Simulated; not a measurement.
# Cl on Ru(0001): change of the work function, part 3 of 5

How does Cl on the hcp site change the work function of Ru(0001) as the layer fills?

Plane-wave DFT, PBE, built-in PAW (the session's first sound run).

So far, work function, upper face (eV): step 2 (the clean slab) 5.03; step 3 (37 atoms, coverage 0.111 ML, cell 3x3) 4.90.

## Step 4: Adsorbate added, k-mesh 7×7×1, coverage 0.25 ML

System of this step: Cl/Ru(0001). The cell holds 17 atoms: 16 Ru and 1 Cl. Its edges and angles: a = 5.400 Å, b = 5.400 Å, c = 26.463 Å, α = 90.0°, β = 90.0°, γ = 60.0°. Vacuum lies along c.

Another coverage, to see how the dipoles act on each other as their distance changes.

Contents of input.yaml:

```yaml
crystal:
  lattice:
    - [5.4, 0.0, 0.0]
    - [2.7, 4.6765371804, 0.0]
    - [0.0, 0.0, 26.4630599618]
  atoms:
    - { symbol: Ru, position: [0.3333333333, 0.3333333333, 0.340096724] }
    - { symbol: Ru, position: [0.0, 0.0, 0.4209037057] }
    - { symbol: Ru, position: [0.3333333333, 0.3333333333, 0.5024977493] }
    - { symbol: Ru, position: [0.0, 0.0, 0.5810816667] }
    - { symbol: Ru, position: [0.3333333333, 0.8333333333, 0.340096724] }
    - { symbol: Ru, position: [0.0, 0.5, 0.4209037057] }
    - { symbol: Ru, position: [0.3333333333, 0.8333333333, 0.5024977493] }
    - { symbol: Ru, position: [0.0, 0.5, 0.5810816667] }
    - { symbol: Ru, position: [0.8333333333, 0.3333333333, 0.340096724] }
    - { symbol: Ru, position: [0.5, 0.0, 0.4209037057] }
    - { symbol: Ru, position: [0.8333333333, 0.3333333333, 0.5024977493] }
    - { symbol: Ru, position: [0.5, 0.0, 0.5810816667] }
    - { symbol: Ru, position: [0.8333333333, 0.8333333333, 0.340096724] }
    - { symbol: Ru, position: [0.5, 0.5, 0.4209037057] }
    - { symbol: Ru, position: [0.8333333333, 0.8333333333, 0.5024977493] }
    - { symbol: Ru, position: [0.5, 0.5, 0.5810816667] }
    - { symbol: Cl, position: [0.3333333333, 0.3333333333, 0.659903276] }
kpoints:
  mp_grid: { grid: [7, 7, 1] }
hamiltonian:
  xc: pbe
scf:
  occupations: { method: fermi_dirac, width: 0.1 }
  convergence: { dr2_threshold: 1.0e-08 }
efield:
  axis: 3
  dipole_correction: true
  ramp_position: 0.97
  ramp_width: 0.06
relax:
  f_tol: 0.02
  max_steps: 60
  constraints: [{ sites: [0, 1, 4, 5, 8, 9, 12, 13] }]
output:
  bader: true
  dos: { projected: true, e_range: [-8, 4] }
  write_potential: true
  write_density: true
  volumetric_format: npy
  elf: true
```

On the command line:

```
$ dft run input.yaml --threads 4 --pin off --max-ram 12288MiB --backend cpu --events-out ev --progress --plain --runs-dir out
```

Numbers of over 12 decimals in the logs are rounded to 6 here.

Output:

```text
[...]
Crystal: 17 atoms, lattice volume = 668.280 Å³
Basis set: ecut = 420 eV, 12971 PW (Γ), exchange–correlation on 80×80×360 points (8 copies of the dense FFT grid, shifted against one another)
Bands: 158, of which v1, the nominal top of the filled ones, is band 132 counted from 1 (131 counted from 0)
Symmetry: 6 space group operations
[...]
k-points: 8 of 49 (time reversal used)
[...]
SCF iter   1: F=—  HF=-95132.555858 eV  |F-HF|=—  |Δ(HF+E_count)|=         —  Δρ=9.66e-3  dr2=3.71e0  ethr=1.77e-3  p=0.016 e·Å  D=4.43e-3 V/Å  ΔV_dip=-0.12 eV  dr2_dipole=3.44e-1  V_vac-E_F(+/−)=4.59/4.70 eV  ⟨swp⟩=8.2  Hψ=5494  notcnv=0
[...]
SCF iter  10: F=-95132.489108 eV  HF=-95132.489108 eV  |F-HF|=4.70e-8  |Δ(HF+E_count)|=   2.42e-8  Δρ=6.00e-7  dr2=4.19e-9  ethr=3.80e-12  p=-0.008 e·Å  D=-2.07e-3 V/Å  ΔV_dip=0.05 eV  dr2_dipole=4.67e-11  V_vac-E_F(+/−)=5.07/5.02 eV  ⟨swp⟩=10.9  Hψ=9263  notcnv=0
SCF 1 converged in 10 iterations: F = -95132.489108 eV  dr2 = 4.19e-9
[...]
relax step   1: F+E_penalty+E_count = -95132.48910809 eV  Δ(F+E_penalty+E_count) = +0.000e0 eV  max|allowed force component| = 7.961e-1 eV/Å  Δτ_max = 0.0000 Å  (10 SCF iters, accepted)
[...]
SCF iter   9: F=-95132.564387 eV  HF=-95132.564387 eV  |F-HF|=2.61e-8  |Δ(HF+E_count)|=   1.43e-7  Δρ=6.70e-7  dr2=5.33e-9  ethr=3.80e-12  p=0.020 e·Å  D=5.51e-3 V/Å  ΔV_dip=-0.15 eV  dr2_dipole=3.11e-10  V_vac-E_F(+/−)=4.87/5.02 eV  ⟨swp⟩=11.1  Hψ=9779  notcnv=0
SCF 2 converged in 9 iterations: F = -95132.564387 eV  dr2 = 5.33e-9
relax step   2: F+E_penalty+E_count = -95132.56438724 eV  Δ(F+E_penalty+E_count) = -7.528e-2 eV  max|allowed force component| = 2.804e-1 eV/Å  Δτ_max = 0.0860 Å  (9 SCF iters, accepted)
SCF iter   1: F=—  HF=-95132.571643 eV  |F-HF|=—  |Δ(HF+E_count)|=         —  Δρ=9.21e-4  dr2=1.01e-2  ethr=5.61e-5  p=0.020 e·Å  D=5.51e-3 V/Å  ΔV_dip=-0.15 eV  dr2_dipole=1.73e-6  V_vac-E_F(+/−)=4.87/5.02 eV  ⟨swp⟩=2.2  Hψ=2280  notcnv=0
[...]
SCF iter   8: F=-95132.570651 eV  HF=-95132.570651 eV  |F-HF|=2.12e-8  |Δ(HF+E_count)|=   9.05e-8  Δρ=7.79e-7  dr2=7.15e-9  ethr=3.80e-12  p=0.029 e·Å  D=7.96e-3 V/Å  ΔV_dip=-0.21 eV  dr2_dipole=8.47e-10  V_vac-E_F(+/−)=4.81/5.02 eV  ⟨swp⟩=11.8  Hψ=10106  notcnv=0
SCF 3 converged in 8 iterations: F = -95132.570651 eV  dr2 = 7.15e-9
relax step   3: F+E_penalty+E_count = -95132.57065054 eV  Δ(F+E_penalty+E_count) = -6.263e-3 eV  max|allowed force component| = 2.806e-2 eV/Å  Δτ_max = 0.0296 Å  (8 SCF iters, accepted)
SCF iter   1: F=—  HF=-95132.570201 eV  |F-HF|=—  |Δ(HF+E_count)|=         —  Δρ=2.12e-4  dr2=1.14e-3  ethr=1.04e-6  p=0.029 e·Å  D=7.96e-3 V/Å  ΔV_dip=-0.21 eV  dr2_dipole=2.09e-4  V_vac-E_F(+/−)=4.81/5.02 eV  ⟨swp⟩=2.0  Hψ=2045  notcnv=0
[...]
SCF iter   7: F=-95132.570811 eV  HF=-95132.570811 eV  |F-HF|=7.99e-9  |Δ(HF+E_count)|=   4.27e-8  Δρ=3.25e-7  dr2=1.58e-9  ethr=3.80e-12  p=0.029 e·Å  D=7.86e-3 V/Å  ΔV_dip=-0.21 eV  dr2_dipole=3.95e-11  V_vac-E_F(+/−)=4.81/5.02 eV  ⟨swp⟩=10.6  Hψ=8922  notcnv=0
SCF 4 converged in 7 iterations: F = -95132.570811 eV  dr2 = 1.58e-9
relax step   4: F+E_penalty+E_count = -95132.57081135 eV  Δ(F+E_penalty+E_count) = -1.608e-4 eV  max|allowed force component| = 5.071e-3 eV/Å  Δτ_max = 0.0039 Å  (7 SCF iters, accepted)
[...]
SCF converged after 7 iterations
Free energy (F): -95132.570811 eV
[...]
Internal energy: -95131.926087 eV  (E = F + TS)
E sigma→0 (E₀):  -95132.248449 eV
Entropy (-TS):   -0.644725 eV (-37.925 meV/atom)
Fermi energy:    4.721408 eV
Dipole field:    D = 0.007859 V/Å  (p = 0.029026 e·Å, saw-weighted, corrected)
Work function:   Φ+ = 4.8111 eV   Φ− = 5.0190 eV
[...]
--- Forces (eV/Å), atoms counted from 1 ---
  atom   1  Ru     0.00000000     0.00000000     0.34804226
  atom   2  Ru    -0.00000000     0.00000000    -0.79575511
  atom   3  Ru    -0.00000000     0.00000000     0.00013549
  atom   4  Ru     0.00000000     0.00000000    -0.00064706
  atom   5  Ru    -0.02663998     0.01538060     0.56197024
  atom   6  Ru    -0.03955565     0.02283747    -0.41296473
  atom   7  Ru    -0.00054178     0.00031280    -0.00312530
  atom   8  Ru    -0.00439185     0.00253563     0.00385139
  atom   9  Ru     0.00000000    -0.03076120     0.56197024
  atom  10  Ru     0.00000000    -0.04567494    -0.41296473
  atom  11  Ru     0.00000000    -0.00062560    -0.00312530
  atom  12  Ru     0.00000000    -0.00507127     0.00385139
  atom  13  Ru     0.02663998     0.01538060     0.56197024
  atom  14  Ru     0.03955565     0.02283747    -0.41296473
  atom  15  Ru     0.00054178     0.00031280    -0.00312530
  atom  16  Ru     0.00439185     0.00253563     0.00385139
  atom  17  Cl     0.00000000     0.00000000    -0.00098975
  max |Σ_I F_I| component: 1.94e-5 eV/Å
--- Band table (eV; the first three rows and the last of 8) ---
  k-point 0: bands = [... 128 lower, 4.8662, 5.4102, 5.6421, 5.6421, 5.7277, 5.8631, 5.8631, 5.9034, ... 22 higher]
  k-point 1: bands = [... 128 lower, 4.8097, 4.9773, 5.3319, 5.4476, 5.5233, 5.6389, 5.7294, 5.7748, ... 22 higher]
  k-point 2: bands = [... 128 lower, 4.5542, 4.5871, 4.6863, 4.6968, 4.9988, 5.2521, 5.2626, 5.2928, ... 22 higher]
  k-point 7: bands = [... 128 lower, 4.1370, 4.3166, 4.3681, 4.4041, 4.6946, 4.8256, 4.9148, 5.0757, ... 22 higher]
--- Relaxed structure (4 steps of the walk, 4 accepted, 0 SCFs on fresh bases) ---
  F+E_penalty+E_count = -95132.57081135 eV   max|allowed force component| = 5.071e-3 eV/Å
  atoms:
    - { symbol: Ru, position: [0.333333, 0.333333, 0.340097] }
    - { symbol: Ru, position: [1.632680918509386e-17, 1.6326809185093856e-17, 0.420904] }
    - { symbol: Ru, position: [0.333333, 0.333333, 0.502007] }
    - { symbol: Ru, position: [1.632680918509386e-17, 1.6326809185093856e-17, 0.579786] }
    - { symbol: Ru, position: [0.333333, 0.833333, 0.340097] }
    - { symbol: Ru, position: [2.7755575615628914e-17, 0.500000, 0.420904] }
    - { symbol: Ru, position: [0.334488, 0.832756, 0.503013] }
    - { symbol: Ru, position: [0.00325506, 0.498372, 0.581645] }
    - { symbol: Ru, position: [0.833333, 0.333333, 0.340097] }
    - { symbol: Ru, position: [0.5, 1.6326809185093856e-17, 0.420904] }
    - { symbol: Ru, position: [0.832756, 0.334488, 0.503013] }
    - { symbol: Ru, position: [0.498372, 0.00325506, 0.581645] }
    - { symbol: Ru, position: [0.833333, 0.833333, 0.340097] }
    - { symbol: Ru, position: [0.5, 0.500000, 0.420904] }
    - { symbol: Ru, position: [0.832756, 0.832756, 0.503013] }
    - { symbol: Ru, position: [0.498372, 0.498372, 0.581645] }
    - { symbol: Cl, position: [0.333333, 0.333333, 0.655553] }
--- Bader charges: 17 sites ---
  site symbol  charge [e]  shift [e]
     0     Ru     -0.0542     0.0000
     1     Ru      0.0479     0.0000
     2     Ru      0.0687     0.0001
     3     Ru      0.0099     0.0001
     4     Ru     -0.0510     0.0000
     5     Ru      0.0474     0.0000
     6     Ru      0.0432     0.0000
     7     Ru      0.0862     0.0003
     8     Ru     -0.0510     0.0000
     9     Ru      0.0473     0.0000
    10     Ru      0.0431     0.0000
    11     Ru      0.0862     0.0003
    12     Ru     -0.0511     0.0000
    13     Ru      0.0474     0.0000
    14     Ru      0.0431     0.0000
    15     Ru      0.0862     0.0003
    16     Cl     -0.4492     0.0010
  estimated error of the sums over rays = 3.7e-4 e
```

Elapsed: 2.5 min, on 4 threads of Arm Neoverse V1, shared host; peak memory 2.6 GiB; 9.6 min of CPU time.

Step by step:

| step | energy less that of the first step (eV) | largest force component (eV/Å) |
| --- | --- | --- |
| 1 | 0.0000 | 0.7961 |
| 2 | -0.0753 | 0.2804 |
| 3 | -0.0815 | 0.0281 |
| 4 | -0.0817 | 0.0051 |

Forces are held to the 6 operations that the run works with; a distortion that breaks them can't arise in this run.

The atoms that moved most (Å):

| atom | dx | dy | dz | length |
| --- | --- | --- | --- | --- |
| Cl17 | 0.000 | 0.000 | -0.115 | 0.115 |
| Ru4 | 0.000 | 0.000 | -0.034 | 0.034 |
| Ru8 | 0.013 | -0.008 | 0.015 | 0.021 |
| Ru12 | 0.000 | 0.015 | 0.015 | 0.021 |
| Ru16 | -0.013 | -0.008 | 0.015 | 0.021 |
| Ru7 | 0.005 | -0.003 | 0.014 | 0.015 |
| Ru15 | -0.005 | -0.003 | 0.014 | 0.015 |
| Ru11 | 0.000 | 0.005 | 0.014 | 0.015 |

The relaxed structure:

```
Ru Cl
1.0
     5.40000    0.00000    0.00000
     2.70000    4.67654    0.00000
     0.00000    0.00000   26.46306
Ru Cl
16 1
Cartesian
  2.7000 1.5588 9.0000
  0.0000 0.0000 11.1384
  2.7000 1.5588 13.2846
  0.0000 0.0000 15.3429
  4.0500 3.8971 9.0000
  1.3500 2.3383 11.1384
  4.0547 3.8944 13.3113
  1.3632 2.3307 15.3921
  5.4000 1.5588 9.0000
  2.7000 0.0000 11.1384
  5.4000 1.5642 13.3113
  2.7000 0.0152 15.3921
  6.7500 3.8971 9.0000
  4.0500 2.3383 11.1384
  6.7453 3.8944 13.3113
  4.0368 2.3307 15.3921
  2.7000 1.5588 17.3479
```

This step gave:

| Quantity | Value |
| --- | --- |
| energy at zero smearing | -95132.2484 eV |
| work function, upper face | 4.811 eV |
| work function, lower face | 5.019 eV |
| dipole along the normal | 0.02903 e·Å |
| step between the vacuum levels | -0.2080 eV |

The density of states has structure finer than the step of the table below, so its rows give means over 0.25 eV, whole bins alone (the curve runs from -8 to 1.98 eV). Peaks (eV: height): -4.570: 38.9, -3.010: 39.2, -2.710: 39.8, -2.260: 47.8, -2.140: 42.6, -1.590: 37.0, -1.530: 41.2.

Density of states against energy, zero at the Fermi level; means over each step:

energy (eV), density of states (states/eV a cell) and a bar:
```
    -7.75        0.0 
    -7.50        0.5 
    -7.25        0.9 #
    -7.00        1.0 #
    -6.75        1.3 #
    -6.50        3.2 ###
    -6.25        5.4 #####
    -6.00       12.3 ###########
    -5.75       19.4 ##################
    -5.50       22.7 #####################
    -5.25       27.5 ##########################
    -5.00       20.1 ###################
    -4.75       18.9 ##################
    -4.50       23.3 ######################
    -4.25       25.1 #######################
    -4.00       18.8 ##################
    -3.75       14.8 ##############
    -3.50       18.1 #################
    -3.25       12.0 ###########
    -3.00       21.4 ####################
    -2.75       29.1 ###########################
    -2.50       21.9 ####################
    -2.25       28.4 ##########################
    -2.00       32.2 ##############################
    -1.75       25.5 ########################
    -1.50       28.1 ##########################
    -1.25       21.3 ####################
    -1.00       17.9 #################
    -0.75       11.0 ##########
    -0.50       19.9 ###################
    -0.25       16.6 ###############
     0.00       19.8 ##################
     0.25       17.6 ################
     0.50       15.6 ###############
     0.75       23.5 ######################
     1.00       30.8 #############################
     1.25       26.6 #########################
     1.50       27.8 ##########################
     1.75       11.8 ###########
```

Projected DOS per atom over height of the atomic layer and energy from the Fermi level. Layers: Ru4 Ru4 Ru4 Ru4 Cl from below.

Ten even steps from '_' (0.00 states/eV) to '@' (2.39 states/eV), each cell a mean:
```
--------__
++%%%%++..
##****##..
++==--==__
**----++__
**----++__
++::::==__
%%**++##..
@@**++%%..
##++**##..
****##**..
======--..
======--..
++****==++
++++====--
--****==%%
::**##==@@
__--++::**
______..++
__________
__________
__________
```
Columns: height of the atomic layer (Å) from 9 to 17.3; rows upwards: energy from the Fermi level (eV) from -7.96 to 1.95.

ELF in the ca plane at fractional y = 0.333, with atoms of Ru and Cl within 0.2 Å of it. It is the smooth field of the valence electrons, not physical close to the nuclei.

Ten even steps from '0' (0.00) to '9' (0.88), each cell a mean:
```
56653322223356653322332100000000000000000000
75564333333375573333343210000000000000000000
75564333332475573333343210000000000000000000
56753322233357653322332100000000000000000000
33333223322333323334432111110000000000000000
33323235532333333235521245542100000000000000
33323224422333323234422689875210000000000000
56653322233356642322225899997410000000000000
75564333332475563332227866998520000000000000
75564333332474563333227855998520000000000000
57753322233357652322225899997410000000000000
33323223323333323234322699985310000000000000
33333235532333333245521256642100000000000000
33323224422323323234431111110000000000000000
```
Columns run along c (16.0 Å, from fractional 0.32 to 0.92 of the cell), rows up along a (5.4 Å). Atoms in or near the plane, at fractional coordinates: Ru at (0.34, 0.33), Ru at (0.50, 0.33), Ru at (0.34, 0.83), Ru at (0.50, 0.83), Cl at (0.66, 0.33).

Valence density in the ca plane at fractional y = 0.333, with atoms of Ru and Cl within 0.2 Å of it. It is the smooth field of the valence electrons, not physical close to the nuclei.

Ten steps, logarithmic in the rise over the least value, from '0' (0.00 × 1e0 e/Å³) to '9' (9.14 × 1e0 e/Å³), each cell a mean:
```
68864334433468864334332100000000000000000000
89985333333589985333321100000000000000000000
89985333333589985333321100000000000000000000
68874333333478874334331100000000000000000000
45543345543345543345532100000000000000000000
33333356643333333456642221100000000000000000
35543345543345443355543344320000000000000000
68864334433478864334434566531000000000000000
89985333333589985333334655642000000000000000
89985333333689985333334654642000000000000000
78874333333478864334334566531000000000000000
45543345543345543345543344321000000000000000
33333356643333333456642222100000000000000000
34443345543344443355542110000000000000000000
```
Columns run along c (16.0 Å, from fractional 0.32 to 0.92 of the cell), rows up along a (5.4 Å). Atoms in or near the plane, at fractional coordinates: Ru at (0.34, 0.33), Ru at (0.50, 0.33), Ru at (0.34, 0.83), Ru at (0.50, 0.83), Cl at (0.66, 0.33).

Electrostatic potential energy in the ca plane at fractional y = 0.333, with atoms of Ru and Cl within 0.2 Å of it. With pseudopotentials it is smooth inside the atoms' cores, unlike the true potential.

Ten even steps from '0' (-83 eV) to '9' (10 eV), each cell a mean:
```
63358998899853368998899999999999999999999999
20027999999720027999999999999999999999999999
20027999999720027999999999999999999999999999
52258998899852258998999999999999999999999999
87789987789987789987789999999999999999999999
99999976689999999875689999999999999999999999
88889987789988889986789988999999999999999999
63358998899853368988899765799999999999999999
20027999999720027999998533589999999999999999
20027999999610027999998533489999999999999999
52258998899842258998899755699999999999999999
87789987789987789987789988999999999999999999
99999976679999999875689999999999999999999999
88889987789988889987789999999999999999999999
```
Columns run along c (16.0 Å, from fractional 0.32 to 0.92 of the cell; values clipped at the 3rd and 97th percentile), rows up along a (5.4 Å). Atoms in or near the plane, at fractional coordinates: Ru at (0.34, 0.33), Ru at (0.50, 0.33), Ru at (0.34, 0.83), Ru at (0.50, 0.83), Cl at (0.66, 0.33).

The relaxation took 4 steps and lowered the energy by 0.082 eV; the largest force on the free atoms ends at 0.0051 eV/Å.

By hand: a sheet of dipoles makes a step −p/(ε₀A) in the electron's potential. With e/ε₀ = 180.95 V·Å, p = 0.02903 e·Å and A = 25.25 Å², that is −180.95 × (0.02903) / 25.25 = -0.208 eV, and the two vacuum levels of the run differ by -0.208 eV.

The covered face has 4.81 eV, -0.22 eV against the clean one; the bare back face has moved by -0.04 eV, a measure of how thin the slab is.

## Step 5: Adsorbate added, k-mesh 7×7×1, coverage 0.5 ML

System of this step: Cl/Ru(0001). The cell holds 18 atoms: 16 Ru and 2 Cl. Its edges and angles: a = 5.400 Å, b = 5.400 Å, c = 26.463 Å, α = 90.0°, β = 90.0°, γ = 60.0°. Vacuum lies along c.

Another coverage, to see how the dipoles act on each other as their distance changes.

Changes to input.yaml since step 4:

```diff
@@ -23,2 +23,3 @@
     - { symbol: Cl, position: [0.3333333333, 0.3333333333, 0.659903276] }
+    - { symbol: Cl, position: [0.8333333333, 0.3333333333, 0.659903276] }
 kpoints:
@@ -45,2 +46 @@
   volumetric_format: npy
-  elf: true
```

Output:

```text
[...]
Crystal: 18 atoms, lattice volume = 668.280 Å³
Basis set: ecut = 420 eV, 12971 PW (Γ), exchange–correlation on 80×80×360 points (8 copies of the dense FFT grid, shifted against one another)
Bands: 162, of which v1, the nominal top of the filled ones, is band 135 counted from 1 (134 counted from 0)
Symmetry: 4 space group operations
[...]
2     Ru      0.0580     0.0001
     3     Ru      0.1272     0.0004
     4     Ru     -0.0511     0.0000
     5     Ru      0.0502     0.0000
     6     Ru      0.0283     0.0000
     7     Ru      0.1827     0.0003
[...]
14     Ru      0.0283     0.0000
    15     Ru      0.1827     0.0003
    16     Cl     -0.3885     0.0008
    17     Cl     -0.3885     0.0008
  estimated error of the sums over rays = 5.8e-4 e
[key lines of the parts left out:]
SCF converged after 7 iterations
Free energy (F): -96212.685716 eV
Fermi energy:    5.013768 eV
Dipole field:    D = 0.005011 V/Å  (p = 0.018505 e·Å, saw-weighted, corrected)
Work function:   Φ+ = 4.8885 eV   Φ− = 5.0211 eV
```

The job ended after 5.5 min (4 threads; peak memory 3.2 GiB; 21 min of CPU time).

This run has no spin polarisation, although Ru can carry a moment.

Relaxation path:

| step | energy less that of the first step (eV) | largest force component (eV/Å) |
| --- | --- | --- |
| 1 | 0.0000 | 0.7113 |
| 2 | -0.1416 | 0.2702 |
| 3 | -0.1583 | 0.0920 |
| 4 | -0.1596 | 0.0554 |
| 5 | -0.1602 | 0.0151 |

Forces are held to the 4 operations that the run works with; a distortion that breaks them can't arise in this run.

The atoms that moved most (Å):

| atom | dx | dy | dz | length |
| --- | --- | --- | --- | --- |
| Cl18 | 0.000 | -0.174 | -0.105 | 0.204 |
| Cl17 | 0.000 | -0.174 | -0.105 | 0.204 |
| Ru8 | 0.000 | 0.013 | 0.032 | 0.034 |
| Ru16 | 0.000 | 0.013 | 0.032 | 0.034 |
| Ru4 | 0.000 | 0.014 | -0.018 | 0.022 |
| Ru12 | 0.000 | 0.014 | -0.018 | 0.022 |
| Ru3 | 0.000 | 0.015 | -0.005 | 0.016 |
| Ru11 | 0.000 | 0.015 | -0.005 | 0.016 |

Final coordinates:

```
Ru Cl
1.0
     5.40000    0.00000    0.00000
     2.70000    4.67654    0.00000
     0.00000    0.00000   26.46306
Ru Cl
16 2
Direct
  0.33333 0.33333 0.34010
  0.00000 0.00000 0.42090
  0.33172 0.33656 0.50230
  0.99855 0.00291 0.58042
  0.33333 0.83333 0.34010
  0.00000 0.50000 0.42090
  0.33395 0.83209 0.50272
  0.99859 0.50283 0.58227
  0.83333 0.33333 0.34010
  0.50000 0.00000 0.42090
  0.83172 0.33656 0.50230
  0.49855 0.00291 0.58042
  0.83333 0.83333 0.34010
  0.50000 0.50000 0.42090
  0.83395 0.83209 0.50272
  0.49859 0.50283 0.58227
  0.35199 0.29602 0.65592
  0.85199 0.29602 0.65592
```

The relaxation took 5 steps and lowered the energy by 0.16 eV; the largest force on the free atoms ends at 0.015 eV/Å.

The covered face has 4.89 eV, -0.14 eV against the clean one; the bare back face has moved by -0.04 eV, a measure of how thin the slab is.

(Continued in part 4 of 5.)

[Logs are printed without paths, hosts, clocks, repeated set-up lines and the standing remarks that a program may print on its own settings, such as how far it seeks lower states.]

[Hosts, paths, dates, database ids (printed as entryN), source tags and the programs' standing remarks are cut or masked in the printed files.]

[Maps of the electrostatic potential energy from the program leave out the sawtooth potential of an applied field or a dipole correction, so their vacuum need not be flat; planar profiles and work functions include it.]

[The density of states shown here was stored with 400 of the rows of the run's finer table, so its peaks can read low, often by over a quarter, or be missed, and its means over a window can be off by a tenth or more.]
